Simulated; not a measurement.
# ZrGeTe3 (built on the sites of a database entry of ZrPbO3): a soft mode frozen in

Wanted: the energy along a soft mode of ZrGeTe3 (built on the sites of a database entry of ZrPbO3) and the structure at the end.

Method: DFT PBEsol, scalar-relativistic, plane waves, PAW.

The structure was built from a prototype and need not be the compound's stable phase.

**1. Set-up**

The structure is cubic, space group Pm-3m (No. 221). Conventional cell: a = 5.495 Å, b = 5.495 Å, c = 5.495 Å, α = 90.00°, β = 90.00°, γ = 90.00°. Zr has 6 Te at 2.75 Å nearest. Nearest to Ge lie 12 Te at 3.89 Å. Nearest to Te lie 2 Zr at 2.75 Å. Farther neighbours and most contacts between anions are not listed.

As a file:

```cif
data_structure
_symmetry_space_group_name_H-M 'P 1'
_symmetry_Int_Tables_number 1
_cell_length_a 5.4945
_cell_length_b 5.4945
_cell_length_c 5.4945
_cell_angle_alpha 90.000
_cell_angle_beta 90.000
_cell_angle_gamma 90.000
_cell_volume 165.88
loop_
_atom_site_label
_atom_site_type_symbol
_atom_site_fract_x
_atom_site_fract_y
_atom_site_fract_z
_atom_site_occupancy
Zr1 Zr 0.00000 0.00000 0.00000 1
Ge2 Ge 0.50000 0.50000 0.50000 1
Te3 Te 0.50000 0.00000 0.00000 1
Te4 Te 0.00000 0.00000 0.50000 1
Te5 Te 0.00000 0.50000 0.00000 1
```

**2. Response at finite wavevector**

The cell comes from relaxations at this level that are not shown. Stability and thermal properties need the whole zone. Linear response on a 2×2×2 q mesh gives force constants as far as a supercell of that size would.

File input.yaml:

```yaml
crystal:
  lattice:
    - [5.4945053089, 0.0, 0.0]
    - [0.0, 5.4945053089, 0.0]
    - [0.0, 0.0, 5.4945053089]
  atoms:
    - { symbol: Zr, position: [0.0, 0.0, 0.0] }
    - { symbol: Ge, position: [0.5, 0.5, 0.5] }
    - { symbol: Te, position: [0.5, 0.0, 0.0] }
    - { symbol: Te, position: [0.0, 0.0, 0.5] }
    - { symbol: Te, position: [0.0, 0.5, 0.0] }
kpoints:
  mp_grid: { grid: [6, 6, 6] }
hamiltonian:
  xc: pbesol
scf:
  occupations: { method: methfessel_paxton, width: 0.15 }
output:
  eigenvalues: true
phonons:
  method: dfpt
  qmesh: [2, 2, 2]
  temperatures: { t_max: 1000, t_step: 50 }
  qpath:
    path:
      - [[0.0, 0.0, 0.0], [0.0, 0.5, 0.0], [0.5, 0.5, 0.0], [0.0, 0.0, 0.0], [0.5, 0.5, 0.5], [0.0, 0.5, 0.0]]
      - [[0.5, 0.5, 0.5], [0.5, 0.5, 0.0]]
    npoints: 10
```

On the command line:

```
$ dft run input.yaml --threads 8 --pin off --max-ram 14336MiB --backend cpu --events-out ev --progress --plain --runs-dir out
```

Numbers of over 12 decimals in the logs are rounded to 6 here.

Log:

```text
Engine: dft, aarch64-unknown-linux-gnu
Pseudopotentials: kind: paw
Pseudopotential: Zr, paw, valence charge 12, recommended cutoff 420 eV (normal), Zr.paw
Pseudopotential: Ge, paw, valence charge 14, recommended cutoff 420 eV (normal), Ge.paw
Pseudopotential: Te, paw, valence charge 16, recommended cutoff 420 eV (normal), Te.paw
Functional definition: PBEsol
  exchange = pbesol_x
  correlation = pbesol_c
Crystal: 5 atoms, lattice volume = 165.877 Å³
Basis set: ecut = 420 eV, 3239 PW (Γ), exchange–correlation on 80×80×80 points (8 copies of the dense FFT grid, shifted against one another)
Bands: 45, of which v1, the nominal top of the filled ones, is band 37 counted from 1 (36 counted from 0)
Symmetry: 48 space group operations
k-points: 20 of 216
Non-local potential: Zr, projectors of the file, l = 0: 3, l = 1: 2, l = 2: 2, l = 3: 2
Non-local potential: Ge, projectors of the file, l = 0: 2, l = 1: 2, l = 2: 3, l = 3: 1
Non-local potential: Te, projectors of the file, l = 0: 2, l = 1: 2, l = 2: 2, l = 3: 2
PAW form: soft (Blöchl's): semilocal exchange-correlation on the pseudo side does not see the compensation charge
PAW frozen core: Zr, regenerated for the run's functional, and the local potential with it (the file was generated under x = pbe(κ = 0.804, μ = 0.219515), c = pbe(β = 0.066725))
PAW frozen core: Ge, regenerated for the run's functional, and the local potential with it (the file was generated under x = pbe(κ = 0.804, μ = 0.219515), c = pbe(β = 0.066725))
PAW frozen core: Te, regenerated for the run's functional, and the local potential with it (the file was generated under x = pbe(κ = 0.804, μ = 0.219515), c = pbe(β = 0.066725))
PAW one-centre angular grid: Zr, 590 points (default); XC on 64 Gauss nodes
PAW one-centre angular grid: Ge, 590 points (default); XC on 64 Gauss nodes
PAW one-centre angular grid: Te, 590 points (default); XC on 64 Gauss nodes
Initial density: superposition of atomic densities (neutral atoms: chi_scale 0, normalization atom), corrected by the library's trained network
Initial wavefunctions: pseudopotential atomic-orbital guess
Functional: x = pbesol(κ = 0.804, μ = 0.123457), c = pbesol(β = 0.046)
SCF iter   1: F=—  HF=-29085.830716 eV  |F-HF|=—  |Δ(HF+E_count)|=         —  Δρ=2.47e-3  dr2=1.69e-2  ethr=1.77e-3  ⟨swp⟩=6.7  Hψ=3615  notcnv=0
preconditioner: auto → LDOS  [metal: Δε(μ)=0.018 eV  Ē_g=6.660 eV  σ=0.150 eV  W_gap=0.10  n_scr=32 (ndim 8)  ℏωp=14.7 eV  f_vac=0.017  D(μ)=6.69/eV (n_scr^D=56)  β→1.0]
SCF iter   2: F=—  HF=-29085.828067 eV  |F-HF|=—  |Δ(HF+E_count)|=   2.65e-3  S|Δr|=    0.00e0  Δρ=1.06e-3  dr2=2.40e-3  ethr=2.29e-5  ⟨swp⟩=2.0  Hψ=1803  notcnv=0
SCF iter   3: F=—  HF=-29085.827760 eV  |F-HF|=—  |Δ(HF+E_count)|=   3.07e-4  S|Δr|=    0.00e0  Δρ=4.84e-4  dr2=7.31e-4  ethr=3.24e-6  ⟨swp⟩=2.0  Hψ=1619  notcnv=0
SCF iter   4: F=—  HF=-29085.827496 eV  |F-HF|=—  |Δ(HF+E_count)|=   2.64e-4  S|Δr|=    0.00e0  Δρ=1.97e-4  dr2=7.02e-5  ethr=9.88e-7  ⟨swp⟩=2.0  Hψ=1148  notcnv=0  defer=1
SCF iter   5: F=—  HF=-29085.827480 eV  |F-HF|=—  |Δ(HF+E_count)|=   1.69e-5  S|Δr|=    0.00e0  Δρ=6.52e-5  dr2=1.26e-5  ethr=9.49e-8  ⟨swp⟩=2.0  Hψ=1619  notcnv=0
SCF iter   6: F=—  HF=-29085.827476 eV  |F-HF|=—  |Δ(HF+E_count)|=   3.77e-6  S|Δr|=    0.00e0  Δρ=2.00e-5  dr2=1.05e-6  ethr=1.71e-8  ⟨swp⟩=2.0  Hψ=1053  notcnv=0
SCF iter   7: F=—  HF=-29085.827477 eV  |F-HF|=—  |Δ(HF+E_count)|=   8.11e-7  S|Δr|=    0.00e0  Δρ=3.98e-6  dr2=4.29e-8  ethr=1.42e-9  ⟨swp⟩=2.0  Hψ=1606  notcnv=0
SCF iter   8: F=—  HF=-29085.827477 eV  |F-HF|=—  |Δ(HF+E_count)|=  2.33e-10  S|Δr|=    0.00e0  Δρ=7.18e-7  dr2=1.78e-9  ethr=5.80e-11  ⟨swp⟩=2.0  Hψ=1368  notcnv=0
SCF iter   9: F=—  HF=-29085.827477 eV  |F-HF|=—  |Δ(HF+E_count)|=    0.00e0  S|Δr|=    0.00e0  Δρ=1.10e-7  dr2=4.39e-11  ethr=2.40e-12  ⟨swp⟩=2.0  Hψ=1447  notcnv=0
SCF iter  10: F=-29085.827477 eV  HF=-29085.827477 eV  |F-HF|=7.28e-12  |Δ(HF+E_count)|=  1.46e-11  S|Δr|=    0.00e0  Δρ=1.27e-8  dr2=3.58e-13  ethr=1.00e-12  ⟨swp⟩=10.8  Hψ=4565  notcnv=0
SCF 1 converged in 10 iterations: F = -29085.827477 eV  dr2 = 3.58e-13
  greatest PAW one-centre occupation: 0.998 electrons in one spin orbital (limit 2), on the Ge atom at site 1 (counted from 0), in its partial waves of l = 2
Initial density: read from a saved state, or passed on in memory by an earlier SCF of this step, an earlier step, the calling program or the single point that the run made first
iter 1 solved again at ethr=3.21e-7 eV; its pass at ethr=3.10e-3 eV (dr2=2.38e-4 eV) is discarded
SCF iter   1: F=—  HF=-29085.827476 eV  |F-HF|=—  |Δ(HF+E_count)|=         —  Δρ=8.24e-7  dr2=7.66e-10  ethr=3.21e-7  ⟨swp⟩=3.2  Hψ=5739  notcnv=0
eigensolver tolerance schedule: the retry pair's looser diagonalisation over-reported the residual by 310354.49 of it (diagonalisation noise at an unbounded share of the residual, at the tolerance the schedule requests for it); recorded, not acted on — ethr = c·dr2/N_el stays at c = 1.0e-1
preconditioner: auto → LDOS  [metal: Δε(μ)=0.004 eV  Ē_g=6.656 eV  σ=0.150 eV  W_gap=0.02  n_scr=32 (ndim 8)  ℏωp=14.7 eV  f_vac=0.016  D(μ)=6.93/eV (n_scr^D=56)  β→1.0]
SCF iter   2: F=—  HF=-29085.827477 eV  |F-HF|=—  |Δ(HF+E_count)|=   6.26e-7  S|Δr|=    0.00e0  Δρ=9.71e-7  dr2=1.18e-9  ethr=1.03e-12  ⟨swp⟩=4.7  Hψ=3004  notcnv=0
SCF iter   3: F=—  HF=-29085.827477 eV  |F-HF|=—  |Δ(HF+E_count)|=  6.37e-10  S|Δr|=    0.00e0  Δρ=4.56e-7  dr2=2.31e-10  ethr=1.03e-12  ⟨swp⟩=3.0  Hψ=1742  notcnv=0
SCF iter   4: F=—  HF=-29085.827477 eV  |F-HF|=—  |Δ(HF+E_count)|=  2.91e-11  S|Δr|=    0.00e0  Δρ=3.20e-7  dr2=1.12e-10  ethr=1.00e-12  ⟨swp⟩=1.0  Hψ=900  notcnv=0
SCF iter   5: F=—  HF=-29085.827477 eV  |F-HF|=—  |Δ(HF+E_count)|=  2.91e-11  S|Δr|=    0.00e0  Δρ=2.03e-7  dr2=4.46e-11  ethr=1.00e-12  ⟨swp⟩=1.0  Hψ=900  notcnv=0
SCF iter   6: F=—  HF=-29085.827477 eV  |F-HF|=—  |Δ(HF+E_count)|=  7.28e-12  S|Δr|=    0.00e0  Δρ=1.54e-7  dr2=2.67e-11  ethr=1.00e-12  ⟨swp⟩=1.0  Hψ=900  notcnv=0
SCF iter   7: F=—  HF=-29085.827477 eV  |F-HF|=—  |Δ(HF+E_count)|=  1.46e-11  S|Δr|=    0.00e0  Δρ=1.16e-7  dr2=1.54e-11  ethr=1.00e-12  ⟨swp⟩=1.0  Hψ=900  notcnv=0
SCF iter   8: F=-29085.827477 eV  HF=-29085.827477 eV  |F-HF|=2.91e-11  |Δ(HF+E_count)|=  7.28e-12  S|Δr|=    0.00e0  Δρ=8.36e-8  dr2=8.22e-12  ethr=1.00e-12  ⟨swp⟩=2.8  Hψ=1752  notcnv=0
SCF 2 converged in 8 iterations: F = -29085.827477 eV  dr2 = 8.22e-12
phonons: the bands overlap, so this run is a metal and interpolates without the dipole-dipole term. If the crystal is really an insulator or semiconductor, its LO-TO splitting is missing
NSCF: frozen V_eff on 20 k-points
WARN: eigensolver did not converge (k=15): 1 band(s) unlocked after 20 sweeps at ethr=1.57e-12 eV (storage-precision floor; scheduled 1.00e-12 eV) (lowest unlocked band 44, counted from 0; max residual 5.09e-6 eV among the unlocked bands, 5.09e-6 eV over every band; other slots of this pass that fall short are told together in one closing line; warning suppressed until the next SCF loop or pass starts)
NSCF: frozen V_eff on 64 k-points
DFPT response loops at q = (0, 0, 0) (fractional): preconditioner auto → Kerker (q_TF=auto, 2.385 Å⁻¹) (partly filled bands, converged f_vac=0.016); β = 1.00, the filter's whole step (`scf.mixing.beta` (0.50) is not read by the response loops under this deck's `scf.mixing.preconditioner`; to damp them name `kerker` or `kerker_dos`, under which they read `scf.mixing.beta`, and type it under 1.00, their step now; both keys bind the ground state too); Broyden in place of MSR1
NSCF: frozen V_eff on 128 k-points
DFPT response loops at q = (0, 0, -0.5) (fractional): mixed as the last ones told, above
NSCF: frozen V_eff on 128 k-points
DFPT response loops at q = (0, -0.5, -0.5) (fractional): mixed as the last ones told, above
NSCF: frozen V_eff on 128 k-points
DFPT response loops at q = (-0.5, -0.5, -0.5) (fractional): mixed as the last ones told, above
SCF converged after 10 iterations
Stability not checked: this state was not tested for a lower state beside it, because cold or Methfessel-Paxton smearing, or corrected tetrahedra, fill the levels in a way that the test cannot read (fill_not_monotonic; see scf.lower_state_search)
Free energy (F): -29085.827477 eV
Harris-Foulkes:  -29085.827477 eV  (|F-HF|=7.28e-12)
Internal energy: -29085.818774 eV  (E = F + TS)
E sigma→0 (E₀):  -29085.825301 eV
Entropy (-TS):   -0.008702 eV (-1.740 meV/atom)
Fermi energy:    7.796015 eV
--- Per-component energies (eV) ---
  E_band       = -1165.390595
  E_kinetic    = 983.515294
  E_local      = -7562.502935  (includes V_loc(G=0)·N_el)
  E_nonlocal   = -428.053605
  E_hartree    = 3965.195928
  E_xc         = -602.800986
  E_vxc        = -563.734398  (∫ρ·V_xc dr)
  E_paw        = -18627.696012  (= ΣΔE_a)
  E_vpaw       = -1525.006476  (= ΣTr[D̂ρ^β])
  E_aug_tail   = -0.000316  (compensation charges beyond the density's cutoff)
  E_ewald      = -6815.684244
  E_core_change = 2.208102  (= ΣΔE_core)
  E_smearing   = -0.008702  (= −TS)
  E_closure    = 0.000000  (closes the sum)
  Σ components = -29085.827477   (vs F -29085.827477, Δ=0.00e0)
--- Band table (eV; the first three rows and the last of 20) ---
  k-point 0: bands = [... 33 lower, 6.8252, 7.1817, 7.1817, 7.1817, 7.7462, 7.7462, 7.7462, 9.4579, ... 4 higher]
  k-point 1: bands = [... 33 lower, 6.5899, 6.6683, 7.1406, 7.1406, 7.7592, 8.3844, 8.3844, 8.8020, ... 4 higher]
  k-point 2: bands = [... 33 lower, 6.1316, 6.3976, 7.2958, 7.2958, 7.7858, 7.9724, 8.4941, 8.4941, ... 4 higher]
  k-point 19: bands = [... 33 lower, 4.3182, 8.3320, 8.3320, 8.3320, 8.4503, 8.4503, 8.4503, 10.9905, ... 4 higher]
--- Phonons (Γ-DFPT): 4 representative perturbations + reference (Σ response iterations 12) ---
  ASR residual: 1.022e-4 → 0.000e0 eV/Å²; symmetrization residual: 2.427e-5 eV/Å²
  ASR residual per site (eV/Å²): 1.93e-5 1.69e-5 1.02e-4 1.02e-4 1.02e-4
  Γ frequencies (cm⁻¹): -117.98 -117.98 -117.98 -79.71 -79.71 -79.71 -52.22 -52.22 -52.22 0.00 0.00 0.00 215.55 215.55 215.55
--- Phonons (arbitrary-q DFPT): 4 irreducible q on the 2×2×2 mesh ---
  q = [0.0000, 0.0000, 0.0000] (star 1, of the zone-centre solve; hermiticity 3.88e-6, symmetrization 7.17e-12): -117.98 -117.98 -117.98 -79.71 -79.71 -79.71 -52.22 -52.22 -52.22 -0.00 0.00 0.00 215.55 215.55 215.55
  q = [0.0000, 0.0000, -0.5000] (star 3, 9 solved perturbations in 504 linear systems a pass and spin channel, the states on 64 of 216 k-point pairs; hermiticity 1.10e-6, symmetrization 1.87e-11): -113.47 -113.47 -89.44 -80.90 -70.49 -70.49 -46.34 -46.34 -27.91 10.16 10.16 173.75 184.69 219.10 219.10
  q = [0.0000, -0.5000, -0.5000] (star 3, 9 solved perturbations in 504 linear systems a pass and spin channel, the states on 64 of 216 k-point pairs; hermiticity 2.12e-6, symmetrization 3.71e-12): -122.40 -122.40 -102.92 -92.43 -52.86 -45.76 -45.76 -31.02 -31.02 55.47 161.05 164.79 164.79 194.02 222.06
  q = [-0.5000, -0.5000, -0.5000] (star 1, 4 solved perturbations in 184 linear systems a pass and spin channel, the states on 64 of 216 k-point pairs; hermiticity 1.89e-6, symmetrization 2.51e-11): -110.21 -110.21 -110.21 -91.91 -91.91 -91.91 62.08 62.08 62.08 155.53 155.53 155.53 156.00 156.00 204.12
  sum rule: each row above includes the acoustic sum rule's correction from the zone centre's row sums; it moved no ω² by more than (0.47 cm⁻¹)²
  mesh force constants: q→R imaginary residual 4.58e-18; ASR residual 1.022e-4 → 0.000e0 eV/Å²; symmetrization residual 8.882e-15 eV/Å²
  interpolated dispersion: 62 rows × 15 modes
  density of states and harmonic sums: on the 12×12×12 q-mesh, interpolated from the force constants of a 2×2×2 supercell (no non-analytic term)
  largest difference from the sums on the solved wave vectors: F 2.78e-1 eV, S 3.87e-4 and C_V 1.11e-4 eV/K
  zero-point energy: 0.058178 eV/cell   skipped modes (ω ≤ 0): 665, of them read as no rigid motion or as one in doubt: 662 (7.732e0 modes/cell left out, lowest -122.40 cm⁻¹)   left out of the sums: 5.16e-1 of the cell's modes: C_V's classical limit lies that fraction below 3 k_B per atom; for a crystal, a wire or a layer, F and S can be off by more, and a phonons.interpolated_qmesh denser along its periods is the remedy for the sampling
```

Elapsed: 2.6 min, on 8 threads of Arm Neoverse V2, shared host; peak memory 1.8 GiB; 19 min of CPU time.

This step gave:

- volume per atom: 33.18 Å³
- gap on the k-mesh: 0 eV
- sum-rule residual before enforcement: 1.02e-4 eV/Å²
- lowest frequency on the path: -122.4 cm⁻¹
- point group: m-3m
- highest frequency on the path or at a solved wavevector: 222.1 cm⁻¹
- highest optical mode at the zone centre (no LO-TO term): 215.6 cm⁻¹
- lowest optical zone-centre mode: -118.0 cm⁻¹
- lowest mode on the q mesh (acoustic modes at Γ apart): -122.4 cm⁻¹

Frequencies (cm⁻¹) solved at each irreducible wavevector; negative means imaginary. Frequencies by wavevector, by row:

```csv
q in reciprocal lattice units,star,mode 1,mode 2,mode 3,mode 4,mode 13,mode 14,mode 15
0 0 0,1,-118,-118,-118,-79.7,215.6,215.6,215.6
0 0 -0.5,3,-113.5,-113.5,-89.4,-80.9,184.7,219.1,219.1
0 -0.5 -0.5,3,-122.4,-122.4,-102.9,-92.4,164.8,194,222.1
-0.5 -0.5 -0.5,1,-110.2,-110.2,-110.2,-91.9,156,156,204.1
```

Interpolated from a 2×2×2 q mesh. Phonon branches along the path, in cm⁻¹:

```csv
point,branch 1,branch 2,branch 3,branch 4,branch 12,branch 13,branch 14,branch 15
Γ,-118,-118,-118,-80,0,216,216,216
halfway,-116,-116,-105,-80,102,210,217,217
X,-114,-114,-89,-81,174,185,219,219
halfway,-118,-111,-104,-92,169,180,212,221
M,-122,-122,-103,-92,165,165,194,222
halfway,-118,-111,-107,-87,103,205,214,219
Γ,-118,-118,-118,-80,0,216,216,216
halfway,-114,-114,-104,-87,104,205,205,218
R,-110,-110,-110,-92,156,156,156,204
halfway,-112,-111,-111,-91,165,176,205,217
X,-114,-114,-89,-81,174,185,219,219
jump to R,-110,-110,-110,-92,156,156,156,204
halfway,-116,-116,-102,-98,160,160,187,214
M,-122,-122,-103,-92,165,165,194,222
```

Symmetry leaves 4 wavevectors to solve. The lowest mode among them, the acoustic zeros apart, lies at q = (0, -0.5, -0.5) and is imaginary, 122.4i cm⁻¹, so the energy falls along it.

**3. The mode frozen in, largest atomic shift 0 Å**

The mode followed lies at q = (0, -0.5, -0.5) with frequency 122.4i cm⁻¹ and is 2-fold degenerate, the softest among the wavevectors solved. At small amplitude the distorted cell has space group no. 10 by a symmetry search on the positions. The undistorted cell that holds it gives the zero of energy on the same k mesh.

System of this step: ZrGeTe3 (built on the sites of a database entry of ZrPbO3). The structure is cubic, space group Pm-3m (No. 221). Conventional cell: a = 5.495 Å, b = 5.495 Å, c = 5.495 Å, α = 90.00°, β = 90.00°, γ = 90.00°. Nearest to Zr lie 6 Te at 2.75 Å. Nearest to Ge lie 12 Te at 3.89 Å. Te has 2 Zr at 2.75 Å nearest. Nearest to Te lie 2 Zr at 2.75 Å. Farther neighbours and most contacts between anions are not listed.

File input.yaml:

```yaml
crystal:
  lattice:
    - [-5.4945053089, 0.0, 0.0]
    - [0.0, -5.4945053089, -5.4945053089]
    - [0.0, -5.4945053089, 5.4945053089]
  atoms:
    - { symbol: Zr, position: [1.0, 1.0, 0.0] }
    - { symbol: Zr, position: [1.0, 0.5, 0.5] }
    - { symbol: Ge, position: [0.5, 0.0, 0.5] }
    - { symbol: Ge, position: [0.5, 0.5, 0.0] }
    - { symbol: Te, position: [0.5, 0.5, 0.5] }
    - { symbol: Te, position: [0.5, 0.0, 0.0] }
    - { symbol: Te, position: [0.0, 0.25, 0.75] }
    - { symbol: Te, position: [0.0, 0.75, 0.25] }
    - { symbol: Te, position: [1.0, 0.75, 0.75] }
    - { symbol: Te, position: [1.0, 0.25, 0.25] }
kpoints:
  mp_grid: { grid: [6, 4, 4] }
hamiltonian:
  xc: pbesol
scf:
  occupations: { method: methfessel_paxton, width: 0.15 }
output:
  forces: true
  stress: true
  eigenvalues: true
```

Log:

```text
[...]
Crystal: 10 atoms, lattice volume = 331.754 Å³
Basis set: ecut = 420 eV, 6455 PW (Γ), exchange–correlation on 80×108×108 points (8 copies of the dense FFT grid, shifted against one another)
Bands: 89, of which v1, the nominal top of the filled ones, is band 74 counted from 1 (73 counted from 0)
Symmetry: 32 space group operations
[...]
k-points: 24 of 96
[...]
k-point 0: bands = [... 70 lower, 7.1803, 7.1803, 7.1812, 7.5469, 7.7393, 7.7397, 7.7397, 8.2648, ... 11 higher]
  k-point 1: bands = [... 70 lower, 6.8198, 6.8847, 6.9175, 7.7731, 7.8359, 8.1115, 8.2885, 8.3065, ... 11 higher]
  k-point 2: bands = [... 70 lower, 6.5311, 6.5311, 7.2161, 7.2161, 8.0115, 8.0115, 8.2132, 8.2132, ... 11 higher]
  k-point 23: bands = [... 70 lower, 5.6223, 5.6223, 7.5461, 7.5461, 8.2784, 8.2784, 9.1118, 9.1118, ... 11 higher]
[key lines of the parts left out:]
SCF converged after 7 iterations
Free energy (F): -58171.690226 eV
Fermi energy:    7.807294 eV
P = ⅓ Tr σ = -0.0364 GPa (-0.364 kbar)
```

Run time: 5.7 s. Hardware: 8 threads; peak memory 1.7 GiB.

This step gave:

```yaml
pressure: -0.03644 GPa
energy_from_the_undistorted_cell: 0 meV/atom
```

The run ends at a pressure of -0.04 GPa.

**4. The mode frozen in, largest atomic shift 0.6 Å**

The atoms are moved along the unstable eigenvector, the largest shift by 0.6 Å, with the cell fixed.

File input.yaml:

```yaml
crystal:
  lattice:
    - [-5.4945053089, 0.0, 0.0]
    - [0.0, -5.4945053089, -5.4945053089]
    - [0.0, -5.4945053089, 5.4945053089]
  atoms:
    - { symbol: Zr, position: [1.0, 1.0039905615, 0.0089160328] }
    - { symbol: Zr, position: [1.0, 0.4960094385, 0.4910839672] }
    - { symbol: Ge, position: [0.5, -0.0315443404, 0.5704788975] }
    - { symbol: Ge, position: [0.5, 0.5315443404, -0.0704788975] }
    - { symbol: Te, position: [0.5, 0.5131070228, 0.5292847625] }
    - { symbol: Te, position: [0.5, -0.0131070228, -0.0292847625] }
    - { symbol: Te, position: [0.0, 0.25, 0.75] }
    - { symbol: Te, position: [0.0, 0.75, 0.25] }
    - { symbol: Te, position: [1.0, 0.75, 0.75] }
    - { symbol: Te, position: [1.0, 0.25, 0.25] }
kpoints:
  mp_grid: { grid: [6, 4, 4] }
hamiltonian:
  xc: pbesol
scf:
  occupations: { method: methfessel_paxton, width: 0.15 }
output:
  forces: true
  stress: true
  eigenvalues: true
```

Log:

```text
[...]
Crystal: 10 atoms, lattice volume = 331.754 Å³
Basis set: ecut = 420 eV, 6455 PW (Γ), exchange–correlation on 80×108×108 points (8 copies of the dense FFT grid, shifted against one another)
Bands: 89, of which v1, the nominal top of the filled ones, is band 74 counted from 1 (73 counted from 0)
Symmetry: 4 space group operations
[...]
k-points: 40 of 96
[...]
k-point 0: bands = [... 70 lower, 7.1563, 7.2151, 7.2855, 7.3967, 7.7719, 7.8496, 8.0685, 8.2753, ... 11 higher]
  k-point 1: bands = [... 70 lower, 6.7756, 6.8807, 6.9244, 7.7315, 7.8328, 8.2050, 8.3259, 8.4358, ... 11 higher]
  k-point 2: bands = [... 70 lower, 6.3527, 6.8013, 7.0187, 7.3498, 8.0081, 8.2981, 8.4835, 8.8382, ... 11 higher]
  k-point 39: bands = [... 70 lower, 5.6384, 5.7252, 7.3792, 7.6703, 8.2873, 8.7524, 8.9296, 9.0552, ... 11 higher]
[key lines of the parts left out:]
SCF converged after 7 iterations
Free energy (F): -58173.213777 eV
Fermi energy:    7.852898 eV
P = ⅓ Tr σ = 0.5308 GPa (5.308 kbar)
```

Wall time 9.3 s (8 threads); peak memory 1.9 GiB; 69 s of CPU time.

Numbers from this step:

| Item | Value |
| --- | --- |
| pressure | 0.5308 GPa |
| energy from the undistorted cell | -152.7 meV/atom |

The energy, extrapolated to zero smearing, is -152.73 meV/atom against the undistorted cell.

The run ends at a pressure of 0.53 GPa, with forces up to 1.5 eV/Å.

[end of part 1 of 2]

[Logs are printed without paths, hosts, clocks, repeated set-up lines and the standing remarks that a program may print on its own settings, such as how far it seeks lower states.]

[Hosts, paths, dates, database ids (printed as entryN), source tags and the programs' standing remarks are cut or masked in the printed files.]
